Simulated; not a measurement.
# What other settings do to the phonons of LiBr (model cell, started as zinc blende), part 2 of 2

Aim: a phonon run on LiBr (model cell, started as zinc blende) at the usual settings, then tests of other inputs against it.

DFT PBEsol, scalar-relativistic, plane waves, PAW.

So far, highest frequency on the path or at a solved wavevector (cm⁻¹): step 3 (response at finite wavevector) 377.

The structure was built from a prototype and need not be the compound's stable phase.

## 4. Test: the unrelaxed cell

The change under test: the unrelaxed cell. Away from rest the second derivatives are not those of a minimum. Against the base run the input also has a 2×2×2 q mesh, its own field response in place of the typed tensors and a cap on SCF iterations.

input.yaml reads:

```yaml
crystal:
  lattice:
    - [0.0, 2.95234, 2.95234]
    - [2.95234, 0.0, 2.95234]
    - [2.95234, 2.95234, 0.0]
  atoms:
    - { symbol: Li, position: [0.0, 0.0, 0.0] }
    - { symbol: Br, position: [0.25, 0.25, 0.25] }
kpoints:
  mp_grid: { grid: [8, 8, 8] }
hamiltonian:
  xc: pbesol
scf:
  occupations: { method: fixed }
  max_iter: 90
output:
  eigenvalues: true
phonons:
  method: dfpt
  dielectric: true
  rigid_motions: translations
  qmesh: [2, 2, 2]
  temperatures: { t_max: 1000, t_step: 50 }
  qpath:
    path:
      - [[0.0, 0.0, 0.0], [-0.5, -0.5, 0.0], [-0.375, -0.375, 0.25]]
      - [[-0.375, 0.0, 0.375], [0.0, 0.0, 0.0], [0.0, 0.0, 0.5], [-0.5, -0.25, 0.25], [-0.5, -0.5, 0.0]]
    npoints: 10
```

Started as:

```sh
> dft run input.yaml --threads 4 --pin off --max-ram 7168MiB --backend cpu --events-out ev --progress --plain --runs-dir out
```

Numbers of over 12 decimals in the logs are rounded to 6 here.

What it wrote:

```text
[...]
Crystal: 2 atoms, lattice volume = 51.467 Å³
Basis set: ecut = 420 eV, 965 PW (Γ), exchange–correlation on 60×60×60 points (8 copies of the dense FFT grid, shifted against one another)
Bands: 9, of which v1, the nominal top of the filled ones, is band 5 counted from 1 (4 counted from 0)
Symmetry: 24 space group operations
k-points: 95 of 512 (irreducible under 4 space group operations, time reversal used)
[...]
SCF iter   1: F=—  HF=-2942.545119 eV  |F-HF|=—  |Δ(HF+E_count)|=         —  Δρ=1.52e-3  dr2=1.26e-3  ethr=1.77e-3  ⟨swp⟩=5.1  Hψ=5347  notcnv=0  defer=176
[...]
SCF iter   7: F=-2942.544609 eV  HF=-2942.544609 eV  |F-HF|=2.73e-12  |Δ(HF+E_count)|=  6.80e-10  Δρ=1.05e-7  dr2=2.47e-12  ethr=1.00e-12  ⟨swp⟩=6.9  Hψ=3606  notcnv=0
SCF 1 converged in 7 iterations: F = -2942.544609 eV  dr2 = 2.47e-12
[...]
SCF converged after 7 iterations
Free energy (F): -2942.544609 eV
[...]
Internal energy: -2942.544609 eV  (E = F + TS)
E sigma→0 (E₀):  -2942.544609 eV
Fermi energy:    -0.077369 eV
[...]
--- Band table (eV; the first three rows and the last of 95) ---
[...]
ASR residual: 1.087e-4 → 0.000e0 eV/Å²; symmetrization residual: 5.485e-7 eV/Å²
  ASR residual per site (eV/Å²): 1.52e-5 1.09e-4
  Γ frequencies (cm⁻¹): 0.00 0.00 0.00 265.61 265.61 265.61
  ε∞ (high-frequency dielectric tensor):
        2.774966     0.000000     0.000000
       -0.000000     2.774966     0.000000
        0.000000    -0.000000     2.774966
  ε⁰ (static dielectric tensor: ions relaxed, cell fixed):
        5.042797     0.000000     0.000000
        0.000000     5.042797     0.000000
        0.000000     0.000000     5.042797
  ε⁰ − ε∞ (ionic part):
        2.267832     0.000000     0.000000
        0.000000     2.267832     0.000000
        0.000000     0.000000     2.267832
[...]
Born effective charges Z* (e; rows j = field, columns β = displacement):
    site 0:
         1.03370   -0.00000    0.00000
         0.00000    1.03370   -0.00000
         0.00000   -0.00000    1.03370
    site 1:
        -1.03370    0.00000   -0.00000
        -0.00000   -1.03370    0.00000
        -0.00000    0.00000   -1.03370
  Z* charge neutrality: 8.612e-6 e pre-enforcement
[...]
optical modes at Γ without the LO–TO term, one row a degenerate level:
      ω (cm⁻¹)  modes    IR ((D/Å)²/amu)
        265.61      3            11.5819
  optical modes at Γ + LO–TO along q̂ = [1.0000, 0.0000, 0.0000]:
      ω (cm⁻¹)  modes    IR ((D/Å)²/amu)
        265.61      2             7.7213
        358.05      1             3.8606
  optical modes at Γ + LO–TO along q̂ = [0.0000, 1.0000, 0.0000]:
      ω (cm⁻¹)  modes    IR ((D/Å)²/amu)
        265.61      2             7.7213
        358.05      1             3.8606
  optical modes at Γ + LO–TO along q̂ = [0.0000, 0.0000, 1.0000]:
      ω (cm⁻¹)  modes    IR ((D/Å)²/amu)
        265.61      2             7.7213
        358.05      1             3.8606
--- Phonons (arbitrary-q DFPT): 3 irreducible q on the 2×2×2 mesh ---
[...]
interpolated dispersion: 63 rows × 6 modes
[...]
```

It took 10 s on 4 threads of Arm Neoverse V2, shared host; peak memory 0.32 GiB.

The run finished. A setting was moved off its sound value on purpose, so it serves as a test and not as the result.

The fault put into the input: phonons at the unrelaxed input cell.

## 5. Test: Gaussian smearing 0.01 eV

The change under test: Gaussian smearing 0.01 eV. Smearing changes how the states near the Fermi level or the gap screen a displacement. Against the base run the input also has a 2×2×2 q mesh and no typed dielectric and Born tensors.

input.yaml, as its differences from that of step 4:

```diff
@@ -2,5 +2,5 @@
   lattice:
-    - [0.0, 2.95234, 2.95234]
-    - [2.95234, 0.0, 2.95234]
-    - [2.95234, 2.95234, 0.0]
+    - [0.0, 2.9034750099, 2.9034750099]
+    - [2.9034750099, 0.0, 2.9034750099]
+    - [2.9034750099, 2.9034750099, 0.0]
   atoms:
@@ -13,4 +13,3 @@
 scf:
-  occupations: { method: fixed }
-  max_iter: 90
+  occupations: { method: gaussian, width: 0.01 }
 output:
@@ -19,4 +18,2 @@
   method: dfpt
-  dielectric: true
-  rigid_motions: translations
   qmesh: [2, 2, 2]
```

What it wrote:

```text
[...]
Crystal: 2 atoms, lattice volume = 48.954 Å³
Basis set: ecut = 420 eV, 941 PW (Γ), exchange–correlation on 60×60×60 points (8 copies of the dense FFT grid, shifted against one another)
Bands: 9, of which v1, the nominal top of the filled ones, is band 5 counted from 1 (4 counted from 0)
Symmetry: 24 space group operations
k-points: 29 of 512 (time reversal used)
[...]
SCF iter   1: F=—  HF=-2942.552803 eV  |F-HF|=—  |Δ(HF+E_count)|=         —  Δρ=1.60e-3  dr2=1.30e-3  ethr=1.77e-3  ⟨swp⟩=7.3  Hψ=2001  notcnv=0
[...]
SCF iter   7: F=-2942.552273 eV  HF=-2942.552273 eV  |F-HF|=1.36e-12  |Δ(HF+E_count)|=  5.57e-10  Δρ=1.11e-7  dr2=2.70e-12  ethr=1.00e-12  ⟨swp⟩=5.0  Hψ=1262  notcnv=0
SCF 1 converged in 7 iterations: F = -2942.552273 eV  dr2 = 2.70e-12
[...]
iter 1 solved again at ethr=2.39e-6 eV; its pass at ethr=3.10e-3 eV (dr2=2.39e-4 eV) is discarded
SCF iter   1: F=—  HF=-2942.552270 eV  |F-HF|=—  |Δ(HF+E_count)|=         —  Δρ=3.59e-6  dr2=1.92e-9  ethr=2.39e-6  ⟨swp⟩=2.8  Hψ=2761  notcnv=0
eigensolver tolerance schedule: the retry pair's looser diagonalisation over-reported the residual by 124180.38 of it (diagonalisation noise at an unbounded share of the residual, at the tolerance the schedule requests for it); recorded, not acted on — ethr = c·dr2/N_el stays at c = 1.0e-1
[...]
SCF iter   2: F=—  HF=-2942.552273 eV  |F-HF|=—  |Δ(HF+E_count)|=   2.82e-6  Δρ=1.78e-6  dr2=5.17e-10  ethr=1.92e-11  ⟨swp⟩=4.3  Hψ=651  notcnv=0
[...]
SCF iter   6: F=-2942.552273 eV  HF=-2942.552273 eV  |F-HF|=9.09e-13  |Δ(HF+E_count)|=  1.36e-12  Δρ=2.27e-7  dr2=7.66e-12  ethr=1.00e-12  ⟨swp⟩=1.1  Hψ=640  notcnv=0
SCF 2 converged in 6 iterations: F = -2942.552273 eV  dr2 = 7.66e-12
k-points: 95 of 512 (irreducible under 4 space group operations, time reversal used)
[...]
SCF iter   3: F=-2942.552273 eV  HF=-2942.552273 eV  |F-HF|=0.00e0  |Δ(HF+E_count)|=  2.73e-12  Δρ=1.08e-7  dr2=2.13e-12  ethr=1.00e-12  ⟨swp⟩=1.0  Hψ=2090  notcnv=0
SCF 3 converged in 3 iterations: F = -2942.552273 eV  dr2 = 2.13e-12
[...]
SCF converged after 7 iterations
Free energy (F): -2942.552273 eV
[...]
Internal energy: -2942.552273 eV  (E = F + TS)
E sigma→0 (E₀):  -2942.552273 eV
Fermi energy:    2.690461 eV
[...]
--- Band table (eV; the first three rows and the last of 29) ---
[...]
ASR residual: 1.111e-4 → 0.000e0 eV/Å²; symmetrization residual: 6.044e-7 eV/Å²
  ASR residual per site (eV/Å²): 8.87e-6 1.11e-4
  Γ frequencies (cm⁻¹): 0.00 0.00 0.00 291.40 291.40 291.40
  Unit cell's response to a homogeneous field, on a k mesh of 8×8×8: 1 representative field direction (Σ response iterations 7)
  ε∞ (high-frequency dielectric tensor):
        2.840512     0.000000    -0.000000
       -0.000000     2.840512    -0.000000
        0.000000    -0.000000     2.840512
  ε⁰ (static dielectric tensor): not given — the deck does not say what the cell's rigid motions are, and on a molecule in a box or a wire the rigid rotations would enter the sum over the modes at Γ. For a crystal or a slab, whose only rigid motions are the translations, set phonons.rigid_motions: translations.
  Born effective charges Z* (e; rows j = field, columns β = displacement):
    site 0:
         1.01728   -0.00000    0.00000
         0.00000    1.01728   -0.00000
         0.00000   -0.00000    1.01728
    site 1:
        -1.01728    0.00000   -0.00000
        -0.00000   -1.01728    0.00000
        -0.00000    0.00000   -1.01728
  Z* charge neutrality: 1.008e-5 e pre-enforcement
[...]
optical modes at Γ without the LO–TO term, one row a degenerate level:
      ω (cm⁻¹)  modes    IR ((D/Å)²/amu)
        291.40      3            11.2170
  optical modes at Γ + LO–TO along q̂ = [1.0000, 0.0000, 0.0000]:
      ω (cm⁻¹)  modes    IR ((D/Å)²/amu)
        291.40      2             7.4780
        377.18      1             3.7390
  optical modes at Γ + LO–TO along q̂ = [0.0000, 1.0000, 0.0000]:
      ω (cm⁻¹)  modes    IR ((D/Å)²/amu)
        291.40      2             7.4780
        377.18      1             3.7390
  optical modes at Γ + LO–TO along q̂ = [0.0000, 0.0000, 1.0000]:
      ω (cm⁻¹)  modes    IR ((D/Å)²/amu)
        291.40      2             7.4780
        377.18      1             3.7390
--- Phonons (arbitrary-q DFPT): 3 irreducible q on the 2×2×2 mesh ---
[...]
interpolated dispersion: 63 rows × 6 modes
[...]
```

It took 9.8 s on 4 threads; peak memory 0.29 GiB; 36 s of CPU time.

Numbers from this step:

| Quantity | Value |
| --- | --- |
| sum-rule residual before enforcement | 1.11e-4 eV/Å² |
| miss of the charge sum rule | 1.01e-5 e |
| mean frequency | 190.7 cm⁻¹ |
| Debye temperature (second moment) | 424 K |
| logarithmic mean frequency | 140.2 cm⁻¹ |
| lowest mode on the q mesh (acoustic modes at Γ apart) | 39.75 cm⁻¹ |
| zero-point energy per atom | 35.46 meV |
| heat capacity at 300 K | 22.70 J/(mol atoms K) |
| vibrational entropy at 300 K | 36.02 J/(mol atoms K) |

Frequencies (cm⁻¹) solved at each irreducible wavevector; negative means imaginary. Frequencies by wavevector, by row:

| q in reciprocal lattice units | star | mode 1 | mode 2 | mode 3 | mode 4 | mode 5 | mode 6 |
| --- | --- | --- | --- | --- | --- | --- | --- |
| 0 0 0 | 1 | 0 | 0 | 0 | 291.4 | 291.4 | 291.4 |
| 0 0 -0.5 | 4 | 39.8 | 39.8 | 112.1 | 289.9 | 289.9 | 353.4 |
| 0 -0.5 -0.5 | 3 | 60.7 | 60.7 | 111.7 | 285 | 285 | 369.1 |

Without the LO-TO term. Patterns of degenerate modes are one choice out of their space. The modes at Γ (shares of kinetic energy by element, %):

| mode | frequency (cm⁻¹) | symmetry | Li % | Br % |
| --- | --- | --- | --- | --- |
| 1 | 0.0 | acoustic | 8 | 92 |
| 2 | 0.0 | acoustic | 8 | 92 |
| 3 | 0.0 | acoustic | 8 | 92 |
| 4 | 291.4 | T2 | 92 | 8 |
| 5 | 291.4 | T2 | 92 | 8 |
| 6 | 291.4 | T2 | 92 | 8 |

With Gaussian smearing 0.01 eV the modes at Γ move by less than 0.1 cm⁻¹. The gap is many times the width, so the smearing changes the occupations by next to nothing.

## 6. Test: quadrupoles on

The change under test: quadrupoles on. Quadrupoles are the next order of the long-range response. Against the base run the input also has its own field response in place of the typed tensors and no q mesh.

input.yaml, the sections that differ from step 5:

```yaml
scf:
  occupations: { method: fixed }
phonons:
  method: dfpt
  dielectric: true
  rigid_motions: translations
  dynamical_quadrupoles: true
# crystal, kpoints, hamiltonian, output: as in step 5
```

What it wrote:

```text
[...]
Crystal: 2 atoms, lattice volume = 48.954 Å³
Basis set: ecut = 420 eV, 941 PW (Γ), exchange–correlation on 60×60×60 points (8 copies of the dense FFT grid, shifted against one another)
Bands: 9, of which v1, the nominal top of the filled ones, is band 5 counted from 1 (4 counted from 0)
Symmetry: 24 space group operations
k-points: 95 of 512 (irreducible under 4 space group operations, time reversal used)
[...]
SCF iter   1: F=—  HF=-2942.552809 eV  |F-HF|=—  |Δ(HF+E_count)|=         —  Δρ=1.60e-3  dr2=1.30e-3  ethr=1.77e-3  ⟨swp⟩=5.1  Hψ=5359  notcnv=0  defer=172
[...]
SCF iter   7: F=-2942.552273 eV  HF=-2942.552273 eV  |F-HF|=1.82e-12  |Δ(HF+E_count)|=  5.38e-10  Δρ=1.09e-7  dr2=2.56e-12  ethr=1.00e-12  ⟨swp⟩=6.9  Hψ=3578  notcnv=0
SCF 1 converged in 7 iterations: F = -2942.552273 eV  dr2 = 2.56e-12
[...]
phonons.dynamical_quadrupoles, q = [0.0167, 0.0273, 0.0231]: solved on the whole k mesh, with every displacement of the atoms that it solves, because it does not carry the k mesh onto itself
[...]
SCF converged after 7 iterations
Free energy (F): -2942.552273 eV
[...]
Internal energy: -2942.552273 eV  (E = F + TS)
E sigma→0 (E₀):  -2942.552273 eV
Fermi energy:    0.262635 eV
[...]
--- Band table (eV; the first three rows and the last of 95) ---
[...]
ASR residual: 1.137e-4 → 0.000e0 eV/Å²; symmetrization residual: 2.182e-6 eV/Å²
  ASR residual per site (eV/Å²): 9.90e-6 1.14e-4
  Γ frequencies (cm⁻¹): 0.00 0.00 0.00 291.40 291.40 291.40
  ε∞ (high-frequency dielectric tensor):
        2.840512     0.000000    -0.000000
       -0.000000     2.840512    -0.000000
        0.000000    -0.000000     2.840512
  ε⁰ (static dielectric tensor: ions relaxed, cell fixed):
        4.758927     0.000000     0.000000
        0.000000     4.758927     0.000000
        0.000000     0.000000     4.758927
  ε⁰ − ε∞ (ionic part):
        1.918414     0.000000     0.000000
        0.000000     1.918414     0.000000
        0.000000     0.000000     1.918414
[...]
Born effective charges Z* (e; rows j = field, columns β = displacement):
    site 0:
         1.01728   -0.00000    0.00000
         0.00000    1.01728   -0.00000
         0.00000   -0.00000    1.01728
    site 1:
        -1.01728    0.00000   -0.00000
        -0.00000   -1.01728    0.00000
        -0.00000    0.00000   -1.01728
  Z* charge neutrality: 9.771e-6 e pre-enforcement
[...]
optical modes at Γ without the LO–TO term, one row a degenerate level:
      ω (cm⁻¹)  modes    IR ((D/Å)²/amu)
        291.40      3            11.2170
  optical modes at Γ + LO–TO along q̂ = [1.0000, 0.0000, 0.0000]:
      ω (cm⁻¹)  modes    IR ((D/Å)²/amu)
        291.40      2             7.4780
        377.18      1             3.7390
  optical modes at Γ + LO–TO along q̂ = [0.0000, 1.0000, 0.0000]:
      ω (cm⁻¹)  modes    IR ((D/Å)²/amu)
        291.40      2             7.4780
        377.18      1             3.7390
  optical modes at Γ + LO–TO along q̂ = [0.0000, 0.0000, 1.0000]:
      ω (cm⁻¹)  modes    IR ((D/Å)²/amu)
        291.40      2             7.4780
        377.18      1             3.7390
  Dynamical quadrupoles Q (e·Å), at zero macroscopic field:
    site 0          xx        yy        zz        yz        xz        xy
      x        -0.0000   -0.0000   -0.0000    1.2410   -0.0000    0.0000
      y         0.0000    0.0000    0.0000    0.0000    1.2410   -0.0000
      z        -0.0000   -0.0000    0.0000    0.0000    0.0000    1.2410
    site 1          xx        yy        zz        yz        xz        xy
      x        -0.0000   -0.0000   -0.0000    0.0624   -0.0000    0.0000
      y         0.0000    0.0000    0.0000    0.0000    0.0624   -0.0000
      z        -0.0000   -0.0000    0.0000    0.0000    0.0000    0.0624
  Q's dependence on the step in q: 2.02e-4 e·Å; a scale of what the loops' stops leave: 4.52e-4 e·Å; fit residual: 1.03e-6 e·Å
  Born charges from the same solves miss those of the field response on the same k-mesh (before the sum rule is enforced) by 4.88e-5 e
  Clamped-ion proper piezoelectric tensor, from the sum of Q over the cell (C/m²):
                    xx        yy        zz        yz        xz        xy
      x        0.00000  -0.00000  -0.00000  -0.21329   0.00000  -0.00000
      y       -0.00000   0.00000  -0.00000   0.00000  -0.21329   0.00000
      z        0.00000  -0.00000   0.00000  -0.00000   0.00000  -0.21329
```

Wall time 1.8 min (4 threads); peak memory 2.1 GiB.

Numbers from this step:

```yaml
sum_rule_residual_before_enforcement: 1.14e-4 eV/Å²
miss_of_the_charge_sum_rule: 9.77e-6 e
```

Without the LO-TO term. Patterns of degenerate modes are one choice out of their space. The modes at Γ (shares of kinetic energy by element, %):

| mode | frequency (cm⁻¹) | symmetry | Li % | Br % |
| --- | --- | --- | --- | --- |
| 1 | 0.0 | acoustic | 8 | 92 |
| 2 | 0.0 | acoustic | 8 | 92 |
| 3 | 0.0 | acoustic | 8 | 92 |
| 4 | 291.4 | T2 | 92 | 8 |
| 5 | 291.4 | T2 | 92 | 8 |
| 6 | 291.4 | T2 | 92 | 8 |

With quadrupoles on the modes at Γ move by less than 0.1 cm⁻¹.

## 7. What came out

* highest optical mode at the zone centre (no LO-TO term), base: 291 cm⁻¹
* lowest optical zone-centre mode, base: 291 cm⁻¹
* highest optical mode at the zone centre (no LO-TO term), Gaussian smearing 0.01 eV: 291 cm⁻¹
* lowest optical zone-centre mode, Gaussian smearing 0.01 eV: 291 cm⁻¹
* highest optical mode at the zone centre (no LO-TO term), quadrupoles on: 291 cm⁻¹
* lowest optical zone-centre mode, quadrupoles on: 291 cm⁻¹

**Reading.** Of the tests that ran, the largest move (25.8 cm⁻¹) comes with the unrelaxed cell. With the unrelaxed cell the modes at Γ move by up to 25.8 cm⁻¹, and the result is not to be trusted. With Gaussian smearing 0.01 eV the modes at Γ move by less than 0.1 cm⁻¹. The gap is many times the width, so the smearing changes the occupations by next to nothing. With quadrupoles on the modes at Γ move by less than 0.1 cm⁻¹. The program warns that the interpolation holds no quadrupole term, so branches close to Γ can be off in this crystal. The starting cell was built on a prototype and not taken from a measurement, so the phase need not exist. These are harmonic frequencies at zero temperature: anharmonic shifts, linewidths and thermal expansion are left out.

[Logs are printed without paths, hosts, clocks, repeated set-up lines and the standing remarks that a program may print on its own settings, such as how far it seeks lower states.]

[Hosts, paths, dates, database ids (printed as entryN), source tags and the programs' standing remarks are cut or masked in the printed files.]
